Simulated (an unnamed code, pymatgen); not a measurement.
# Indexing a powder pattern

Radiation: X-rays of λ = 0.8754 Å. One phase. Its formula is Cd2H3Cl.

Calculated pattern (pymatgen): kinematic powder X-ray diffraction, neutral independent atoms without anomalous dispersion, Lorentz-polarisation factor of an unpolarised beam without monochromator, no thermal factor. In this Laue class inequivalent planes fall at the same angle; a line is named by one strong member, which may differ between radiations. Listed are lines of intensity 2 or more between 0° and 55°.

```tsv
2θ (°)	I
12.666	29.8
16.756	9.0
17.926	100.0
19.047	9.7
21.060	42.8
25.473	26.1
25.489	6.1
29.236	22.2
30.660	12.1
31.974	15.3
32.014	2.1
34.505	15.2
35.128	9.4
36.310	8.1
36.346	8.9
39.158	6.9
39.169	9.3
42.393	7.6
42.876	4.1
43.901	4.5
45.838	12.0
47.278	6.7
47.307	3.7
49.607	6.2
51.840	3.4
52.327	3.7
52.739	4.1
53.593	2.7
54.933	5.3
```

Q: What are the crystal system, the lattice parameters and the possible space groups?

The lines index on hexagonal axes, where 1/d² = 4(h² + hk + k²)/(3a²) + l²/c². Least squares over the listed lines gives 4/(3a²) = 0.110816 and 1/c² = 0.015877 Å⁻².

| 2θ (°) | 1/d² obs | hkl | 1/d² calc |
| --- | --- | --- | --- |
| 12.666 | 0.06351 | 002 | 0.06351 |
| 16.756 | 0.11081 | 100 | 0.11082 |
| 17.926 | 0.12670 | 011 | 0.12669 |
| 19.047 | 0.14289 | 003 | 0.14289 |
| 21.060 | 0.17433 | 102 | 0.17432 |
| 25.473 | 0.25371 | 013 | 0.25371 |
| 25.489 | 0.25402 | 004 | 0.25403 |
| 29.236 | 0.33246 | 110 | 0.33245 |
| 30.660 | 0.36484 | 104 | 0.36484 |
| 31.974 | 0.39595 | 112 | 0.39595 |
| 32.014 | 0.39691 | 005 | 0.39692 |
| 34.505 | 0.45913 | 201 | 0.45914 |
| 35.128 | 0.47534 | 113 | 0.47534 |
| 36.310 | 0.50677 | 022 | 0.50677 |
| 36.346 | 0.50774 | 015 | 0.50773 |
| 39.158 | 0.58615 | 203 | 0.58615 |
| 39.169 | 0.58647 | 114 | 0.58647 |
| 42.393 | 0.68238 | 106 | 0.68238 |
| 42.876 | 0.69728 | 024 | 0.69729 |
| 43.901 | 0.72935 | 115 | 0.72936 |
| 45.838 | 0.79160 | 121 | 0.79159 |
| 47.278 | 0.83922 | 212 | 0.83922 |
| 47.307 | 0.84019 | 205 | 0.84018 |
| 49.607 | 0.91860 | 123 | 0.91860 |
| 51.840 | 0.99733 | 300 | 0.99734 |
| 52.327 | 1.01483 | 026 | 1.01482 |
| 52.739 | 1.02973 | 214 | 1.02974 |
| 53.593 | 1.06086 | 302 | 1.06085 |
| 54.933 | 1.11041 | 117 | 1.11040 |

Cell: a = 3.4687 Å, c = 7.9363 Å; volume 82.7 Å³.

In the true structure no condition holds for general hkl: the lattice is primitive. The space group sets no further condition on zones or rows. Absences alone leave P3, P-3, P312, P321, P3m1, P31m, P-31m, P-3m1, P6, P-6, P6/m, P622, P6mm, P-6m2, P-62m and P6/mmm; intensities must choose among them.

In the model, 1 formula unit of Cd2H3Cl fills the cell, 13.8 Å³ a site, density 5.29 g/cm³.

Structure used (Cd2H3Cl, P-3m1 (no. 164)):

| site | atom | x | y | z |
| --- | --- | --- | --- | --- |
| 2d | Cd | 1/3 | 2/3 | 0.2819 |
| 1a | Cl | 0 | 0 | 0 |
| 2d | H | 1/3 | 2/3 | 0.7172 |
| 1b | H | 0 | 0 | 1/2 |

The structure is made up (other elements in a known structure type) and was relaxed with DFT (PBE) in that symmetry; it need not be stable.

What the underlying runs cost (Cd2H3Cl), all on 4 threads of Arm Neoverse V1, shared host:

| program | run | level | atoms | k-mesh | cutoff | wall time |
| --- | --- | --- | --- | --- | --- | --- |
| pymatgen | X-ray powder pattern | – | – | – | – | 1.4 s |
| unnamed code | cell relaxation | PBE | 6 | 9×9×5 | 420 eV | 18 s |

[Logs are printed without paths, hosts, clocks, repeated set-up lines and the standing remarks that a program may print on its own settings, such as how far it seeks lower states.]

[A formula made up here can match a known compound.]
